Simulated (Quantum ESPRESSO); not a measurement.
# 1T-PtS2, layer by layer, part 2 of 7

Aim: screening, gap and ionisation potential of 1T-PtS2 against the number of layers.

Quantum ESPRESSO 7.5; plane-wave DFT, PBE, GBRV ultrasoft pseudopotentials.

So far. Step 2 (Relaxing cell and ions, 1 layer):  The last row is no step: it is a fresh SCF in the final cell with a new plane-wave basis, +0 meV from the row before.

## (3) Self-consistent run, 1 layer: no field

The zero-field run is the reference. tefield and dipfield are on already, so that all runs share k-points and boundary.

Level of this step: plane-wave DFT, PBE, GBRV ultrasoft pseudopotentials (Quantum ESPRESSO 7.5).

n1.f0.in reads:

```
&control
  prefix = 'n1.f0'
  outdir = './out'
  pseudo_dir = './pseudo'
  calculation = 'scf'
  tprnfor = .true.
  tefield = .true.
  dipfield = .true.
/
&system
  ibrav = 0
  nat = 3
  ntyp = 2
  ecutwfc = 40
  ecutrho = 200
  occupations = 'smearing'
  smearing = 'fd'
  degauss = 0.004
  edir = 3
  emaxpos = 0.97
  eopreg = 0.04
  eamp = 0.0
  nbnd = 18
/
&electrons
  conv_thr = 1e-09
  mixing_beta = 0.4
  electron_maxstep = 120
  mixing_mode = 'plain'
/
ATOMIC_SPECIES
  S   32.0600  s_pbe_v1.4.uspp.F.UPF
  Pt  195.0840  pt_pbe_v1.4.uspp.F.UPF
CELL_PARAMETERS angstrom
  3.54023649300000 0.00000000000000 0.00000000000000
  -1.77011824700000 3.06593473900000 0.00000000000000
  0.00000000000000 0.00000000000000 19.01408639300000
ATOMIC_POSITIONS crystal
  S   0.666666666700 0.333333333300 0.434745203300
  Pt  0.000000000000 0.000000000000 0.500000000000
  S   0.333333333300 0.666666666700 0.565254796700
K_POINTS automatic
  12 12 1 0 0 0
```

Command:

```
$ OMP_NUM_THREADS=1 mpirun -n 4 pw.x -nk 4 -in n1.f0.in > n1.f0.out
```

What it wrote:

```text
[banner, memory and clock lines left out]
Program PWSCF v.7.5 starts
[citation notice left out]

[...]
bravais-lattice index     =            0
     lattice parameter (alat)  =       6.6901  a.u.
     unit-cell volume          =    1392.7310 (a.u.)^3
     number of atoms/cell      =            3
     number of atomic types    =            2
     number of electrons       =        28.00
     number of Kohn-Sham states=           18
     kinetic-energy cutoff     =      40.0000  Ry
     charge density cutoff     =     200.0000  Ry
     scf convergence threshold =      1.0E-09
     mixing beta               =       0.4000
     number of iterations used =            8  plain     mixing
     Exchange-correlation=  SLA  PW   PBX  PBC
                           (   1   4   3   4   0   0   0)

[...]
PseudoPot. # 1 for S  read from file:
     ./pseudo/s_pbe_v1.4.uspp.F.UPF
     Pseudo is Ultrasoft + core correction, Zval =  6.0
     Generated by new atomic code, or converted to UPF format
     Using radial grid of  907 points,  6 beta functions with:
                l(1) =   0
                l(2) =   0
                l(3) =   1
                l(4) =   1
                l(5) =   2
                l(6) =   2
     Q(r) pseudized with  8 coefficients,  rinner =    1.300   1.300   1.300
                                                       1.300   1.300

     PseudoPot. # 2 for Pt read from file:
     ./pseudo/pt_pbe_v1.4.uspp.F.UPF
     Pseudo is Ultrasoft + core correction, Zval = 16.0
     Generated by new atomic code, or converted to UPF format
     Using radial grid of  985 points,  6 beta functions with:
                l(1) =   0
                l(2) =   0
                l(3) =   1
                l(4) =   1
                l(5) =   2
                l(6) =   2
     Q(r) pseudized with  8 coefficients,  rinner =    1.300   1.300   1.300
                                                       1.300   1.300

     atomic species   valence    mass     pseudopotential
     S                 6.00    32.06000     S ( 1.00)
     Pt               16.00   195.08400     Pt( 1.00)

     No symmetry found

[...]
number of k points=    74  Fermi-Dirac smearing, width (Ry)=  0.0040
[...]
Dense  grid:    66341 G-vectors     FFT dimensions: (  32,  32, 162)

     Smooth grid:    47755 G-vectors     FFT dimensions: (  27,  27, 150)

     Initial potential from superposition of free atoms

     starting charge      27.4999, renormalised to      28.0000

     negative rho (up, down):  1.819E-01 0.000E+00

     Adding external electric field

     Computed dipole along edir(3) :
        Dipole                0.0000 Ry au,          0.0000 Debye
        Dipole field          0.0000 Ry au,

        Potential amp.       -0.0000 Ry
        Total length         34.4942 bohr

     Starting wfcs are   20 randomized atomic wfcs

     per-process dynamical memory:    74.2 Mb

     Self-consistent Calculation

     iteration #  1     ecut=    40.00 Ry     beta= 0.40
     Davidson diagonalization with overlap
     ethr =  1.00E-02,  avg # of iterations =  5.1

     negative rho (up, down):  1.708E-01 0.000E+00

     Adding external electric field

     Computed dipole along edir(3) :
        Dipole                0.0004 Ry au,          0.0010 Debye
        Dipole field          0.0000 Ry au,

        Potential amp.       -0.0002 Ry
        Total length         34.4942 bohr

     total energy              =    -258.19123011 Ry
     estimated scf accuracy    <       2.15227737 Ry

     iteration #  2     ecut=    40.00 Ry     beta= 0.40
[...]
negative rho (up, down):  1.727E-01 0.000E+00

[...]
Dipole                0.0001 Ry au,          0.0002 Debye
[...]
total energy              =    -258.79947017 Ry
     estimated scf accuracy    <       1.19927001 Ry

     iteration #  3     ecut=    40.00 Ry     beta= 0.40
[...]
negative rho (up, down):  1.714E-01 0.000E+00

[...]
Dipole                0.0009 Ry au,          0.0024 Debye
[...]
total energy              =    -258.96052281 Ry
     estimated scf accuracy    <       0.02092284 Ry

     iteration #  4     ecut=    40.00 Ry     beta= 0.40
[...]
negative rho (up, down):  1.712E-01 0.000E+00

[...]
Dipole               -0.0055 Ry au,         -0.0140 Debye
[...]
total energy              =    -258.96627855 Ry
     estimated scf accuracy    <       0.01513826 Ry

     iteration #  5     ecut=    40.00 Ry     beta= 0.40
[...]
negative rho (up, down):  1.712E-01 0.000E+00

[...]
Dipole                0.0191 Ry au,          0.0486 Debye
[...]
total energy              =    -258.97040060 Ry
     estimated scf accuracy    <       0.00772597 Ry

     iteration #  6     ecut=    40.00 Ry     beta= 0.40
[...]
negative rho (up, down):  1.713E-01 0.000E+00

[...]
Dipole               -0.0010 Ry au,         -0.0026 Debye
[...]
total energy              =    -258.97094814 Ry
     estimated scf accuracy    <       0.00240596 Ry

[...]
iteration # 10     ecut=    40.00 Ry     beta= 0.40
[...]
negative rho (up, down):  1.714E-01 0.000E+00

[...]
Dipole                0.0000 Ry au,          0.0000 Debye
[...]
total energy              =    -258.97127863 Ry
     estimated scf accuracy    <       0.00000021 Ry

     iteration # 11     ecut=    40.00 Ry     beta= 0.40
[...]
negative rho (up, down):  1.714E-01 0.000E+00

[...]
Dipole               -0.0000 Ry au,         -0.0000 Debye
[...]
total energy              =    -258.97127868 Ry
     estimated scf accuracy    <       0.00000002 Ry

     iteration # 12     ecut=    40.00 Ry     beta= 0.40
[...]
negative rho (up, down):  1.714E-01 0.000E+00

[...]
Dipole               -0.0000 Ry au,         -0.0000 Debye
[...]
total energy              =    -258.97127870 Ry
     estimated scf accuracy    <          2.3E-09 Ry

     iteration # 13     ecut=    40.00 Ry     beta= 0.40
[...]
negative rho (up, down):  1.714E-01 0.000E+00

[...]
Dipole                0.0000 Ry au,          0.0000 Debye
[...]
End of self-consistent calculation

          k = 0.0000 0.0000 0.0000 (  6001 PWs)   bands (ev):

   -54.8657 -54.8657 -54.7860 -16.1002 -13.8707  -7.5942  -7.5942  -7.3038
    -4.9225  -4.9225  -2.8558  -2.7434  -2.2745  -2.2745   1.2157   1.2157
     3.3218   3.7040

          k = 0.0000 0.0962 0.0000 (  5979 PWs)   bands (ev):

   -54.8672 -54.8661 -54.7858 -16.0117 -13.8901  -7.5883  -7.5396  -7.2226
    -5.0564  -4.9945  -3.2379  -2.6083  -2.2304  -2.1125   0.7862   1.0975
     3.5043   3.8605

[...]
the Fermi energy is    -1.1053 ev

!    total energy              =    -258.97127870 Ry
     estimated scf accuracy    <          2.4E-10 Ry
     smearing contrib. (-TS)   =      -0.00000000 Ry
     internal energy E=F+TS    =    -258.97127870 Ry

     The total energy is F=E-TS. E is the sum of the following terms:
     one-electron contribution =   -1093.22476861 Ry
     hartree contribution      =     549.43380034 Ry
     xc contribution           =     -73.72699042 Ry
     ewald contribution        =     358.54668000 Ry
     electric field correction =       0.00000000 Ry

     convergence has been achieved in  13 iterations

     negative rho (up, down):  1.714E-01 0.000E+00

     Forces acting on atoms (cartesian axes, Ry/au):

     atom    1 type  1   force =     0.00000001   -0.00000012   -0.00321901
     atom    2 type  2   force =    -0.00000007    0.00000025    0.00000614
     atom    3 type  1   force =     0.00000006   -0.00000013    0.00321288

     Total force =     0.004548     Total SCF correction =     0.000053

[...]
```

It took 2.9 min on 4 MPI ranks of Intel Xeon at 2.50GHz (Skylake/Cascade Lake), shared host; peak memory 0.63 GiB.

Read from the output:

```
free energy                          : -3523.4837 eV
dipole along the normal              : 0 e·Å
valence top, on the run's zero       : -2.044 eV
conduction bottom, on the run's zero : -0.2235 eV
gap by band count                    : 1.821 eV
```

The run needed 13 iterations to bring the estimated error under 1e-09 Ry; the largest force on any atom, held or free, is 0.08 eV/Å.

## (4) Electrostatic potential, 1 layer

The vacuum level is read from the electrostatic potential (plot_num = 11), averaged over planes.

n1.f0.pot.in reads:

```
&inputpp
  prefix = 'n1.f0'
  outdir = './out'
  filplot = 'n1.f0.pot.dat'
  plot_num = 11
/
```

Command:

```
$ OMP_NUM_THREADS=1 mpirun -n 4 pp.x -in n1.f0.pot.in > n1.f0.pot.out
```

What it wrote:

```text
[banner, memory and clock lines left out]
Program POST-PROC v.7.5 starts

          URL

     ./out/n1.f0.save/

     IMPORTANT: XC functional enforced from input :
     Exchange-correlation= PBE
                           (   1   4   3   4   0   0   0)
     Any further DFT definition will be discarded
     Please, verify this is what you really want

     negative rho (up, down):  1.714E-01 0.000E+00

     Adding external electric field

     Computed dipole along edir(3) :
        Dipole                0.0000 Ry au,          0.0000 Debye
        Dipole field          0.0000 Ry au,

        Potential amp.       -0.0000 Ry
        Total length         34.4942 bohr

     Calling punch_plot, plot_num =  11

     Adding external electric field

     Computed dipole along edir(3) :
        Dipole                0.0000 Ry au,          0.0000 Debye
        Dipole field          0.0000 Ry au,

        Potential amp.       -0.0000 Ry
        Total length         34.4942 bohr

     Writing data to file  n1.f0.pot.dat
     Message from routine chdens:
     namelist plot not found or invalid, exiting
```

Elapsed: 4.8 s, on 4 MPI ranks; peak memory 0.29 GiB.

This step gave:

- slope of the potential above: 3.72e-5 eV/Å
- upper vacuum line continued to the top atoms, over the valence top: 6.357 eV
- slope of the potential below: -2.59e-5 eV/Å
- lower vacuum line continued to the bottom atoms, over the valence top: 6.357 eV
- vacuum level at the upper face over the valence top of the mesh: 6.357 eV
- vacuum level at the lower face over the valence top of the mesh: 6.357 eV

Electrostatic potential energy of an electron, with the sawtooth; zero at the highest filled level of the SCF mesh. Table of potential energy, planar mean by z:

| z (Å) | potential energy, planar mean (eV) |
| --- | --- |
| 0 | 6.36 |
| 1 | 6.36 |
| 2 | 6.36 |
| 3 | 6.36 |
| 4 | 6.36 |
| 5 | 6.35 |
| 6 | 6.32 |
| 7 | 5.51 |
| 8 | -7.04 |
| 9 | -10.1 |
| 10 | -10.3 |
| 11 | -7.27 |
| 12 | 5.47 |
| 13 | 6.31 |
| 14 | 6.35 |
| 15 | 6.36 |
| 16 | 6.36 |
| 17 | 6.36 |
| 18 | 6.36 |

## (5) Self-consistent run, 1 layer: field 0.1 V/Å

eamp is the field in Hartree atomic units (1 a.u. = 51.42 V/Å). With dipfield on, it is the field in the vacuum beside an isolated sheet. The run starts from the density of the one before.

n1.f1.in, as its differences from the input of step 3:

```diff
@@ -1,3 +1,3 @@
 &control
-  prefix = 'n1.f0'
+  prefix = 'n1.f1'
   outdir = './out'
@@ -21,3 +21,3 @@
   eopreg = 0.04
-  eamp = 0.0
+  eamp = 0.00194469
   nbnd = 18
@@ -29,2 +29,3 @@
   mixing_mode = 'plain'
+  startingpot = 'file'
 /
```

Command:

```
$ cp -r out/n1.f0.save out/n1.f1.save
$ OMP_NUM_THREADS=1 mpirun -n 4 pw.x -nk 4 -in n1.f1.in > n1.f1.out
```

What it wrote:

```text
[banner, memory and clock lines left out]
Program PWSCF v.7.5 starts
[...]
number of electrons       =        28.00
     number of Kohn-Sham states=           18
     kinetic-energy cutoff     =      40.0000  Ry
     charge density cutoff     =     200.0000  Ry
[...]
number of k points=    74  Fermi-Dirac smearing, width (Ry)=  0.0040
[...]
Dense  grid:    66341 G-vectors     FFT dimensions: (  32,  32, 162)
[...]
The initial density is read from file :
[...]
negative rho (up, down):  1.714E-01 0.000E+00
[...]
Starting wfcs are   20 randomized atomic wfcs
[...]
negative rho (up, down):  1.714E-01 0.000E+00
[...]
estimated scf accuracy    <       0.00896882 Ry
[...]
negative rho (up, down):  1.714E-01 0.000E+00
[...]
estimated scf accuracy    <       0.11014902 Ry
[...]
negative rho (up, down):  1.714E-01 0.000E+00
[...]
estimated scf accuracy    <       0.00006776 Ry
[...]
negative rho (up, down):  1.714E-01 0.000E+00
[...]
estimated scf accuracy    <       0.00000625 Ry
[...]
negative rho (up, down):  1.714E-01 0.000E+00
[...]
estimated scf accuracy    <       0.00000031 Ry
[...]
negative rho (up, down):  1.714E-01 0.000E+00
[...]
estimated scf accuracy    <       0.00000012 Ry
[...]
negative rho (up, down):  1.714E-01 0.000E+00
[...]
estimated scf accuracy    <       0.00000002 Ry
[...]
negative rho (up, down):  1.714E-01 0.000E+00
[...]
estimated scf accuracy    <          3.4E-09 Ry
[...]
negative rho (up, down):  1.714E-01 0.000E+00
[...]
Computed dipole along edir(3) :
        Dipole                0.0505 Ry au,          0.1284 Debye
        Dipole field          0.0005 Ry au,
        E field amplitude [Ha a.u.]:  1.9447E-03
        Potential amp.        0.1027 Ry
        Total length         34.4942 bohr
[...]
the Fermi energy is    -1.0910 ev
!    total energy              =    -258.97137703 Ry
     estimated scf accuracy    <          8.1E-10 Ry
     smearing contrib. (-TS)   =      -0.00000000 Ry
     internal energy E=F+TS    =    -258.97137702 Ry
[...]
one-electron contribution =   -1093.22383914 Ry
     hartree contribution      =     549.43294380 Ry
     xc contribution           =     -73.72698826 Ry
     ewald contribution        =     358.54668000 Ry
     electric field correction =      -0.00017342 Ry
     convergence has been achieved in   9 iterations
     negative rho (up, down):  1.714E-01 0.000E+00
[...]
Total force =     0.004559     Total SCF correction =     0.000166
[...]
```

Run time: 1.9 min. Hardware: 4 MPI ranks; peak memory 0.61 GiB.

Numbers from this step:

- free energy: -3523.4851 eV
- Fermi energy: -1.091 eV
- dipole along the normal: 0.02673 e·Å
- valence top, on the run's zero: -2.030 eV
- conduction bottom, on the run's zero: -0.2094 eV

(Part 2 of 7 ends here.)

[Logs are printed without paths, hosts, clocks, repeated set-up lines and the standing remarks that a program may print on its own settings, such as how far it seeks lower states.]

[Hosts, paths, dates, database ids (printed as entryN), source tags and the programs' standing remarks are cut or masked in the printed files.]

[Maps of the electrostatic potential energy from the unnamed code leave out the sawtooth potential of an applied field or a dipole correction, so their vacuum need not be flat; planar profiles and work functions include it.]
